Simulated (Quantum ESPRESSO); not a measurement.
# Calculated records

Some values are withheld and marked by numbers in brackets.

```json
{"subject": "Ir(100): thickness series by an ASE script", "lattice_ang": [[2.7153, 0.0, 0.0], [0.0, 2.7153, 0.0], [0.0, 0.0, 28.44]], "atoms": [["Ir", 0.5, 0.5, 0.2637], ["Ir", 0.0, 0.0, 0.3312], ["Ir", 0.5, 0.5, 0.3987], ["Ir", 0.0, 0.0, 0.4662], ["Ir", 0.5, 0.5, 0.5338], ["Ir", 0.0, 0.0, 0.6013], ["Ir", 0.5, 0.5, 0.6688], ["Ir", 0.0, 0.0, 0.7363]], "method": "plane-wave DFT, PBE, GBRV ultrasoft pseudopotentials (and 1 further level or step)", "program": "Quantum ESPRESSO 7.5", "settings_of_one_run": "cutoff 40 Ry, smearing, Marzari-Vanderbilt smearing, smearing width 0.02 Ry, SCF threshold 1.00e-7, metal on, maxstep 100, builder fcc100, a 3.84, (3, 4, 5, 6, 7, 8) layers, vacuum 7.5, k 12, k2 12, gbrv-pbe-1.5 potentials, 12×12×1 k-mesh, assume isolated esm, esm bc bc1", "cost": "2 runs, 22 min in all on 4 MPI ranks of Arm Neoverse V2, shared host (the runs of this entry)", "notes": "The slabs are cut from the bulk at the tabulated lattice constant and not relaxed; the surface energy comes from a straight line through the energies of all but the thinnest slab. Spin-orbit coupling is left out; depending on the atoms that carry the levels of interest, it can split and shift them by tenths of an eV to an eV or more.", "results": {"work_function_of_the_thickest_slab_pbe_gbrv_ultrasoft": "5.54 eV", "unrelaxed_surface_energy_pbe_gbrv_ultrasoft": "[1]", "work_function_of_the_thickest_slab_rpbe_gbrv_ultrasoft_made_under_pbe": "5.38 eV", "unrelaxed_surface_energy_rpbe_gbrv_ultrasoft_made_under_pbe": "2.72 J/m²"}}
```

Q: Give the missing entries.

[1] unrelaxed surface energy, PBE, GBRV ultrasoft (Ir(100)): 2.99 J/m². The thickest slab gives a work function of 5.54 eV and the series an unrelaxed surface energy of 2.99 J/m² (PBE, GBRV ultrasoft).

[Logs are printed without paths, hosts, clocks, repeated set-up lines and the standing remarks that a program may print on its own settings, such as how far it seeks lower states.]

[Hosts, paths, dates, database ids (printed as entryN), source tags and the programs' standing remarks are cut or masked in the printed files.]

[Maps of the electrostatic potential energy from the unnamed code leave out the sawtooth potential of an applied field or a dipole correction, so their vacuum need not be flat; planar profiles and work functions include it.]
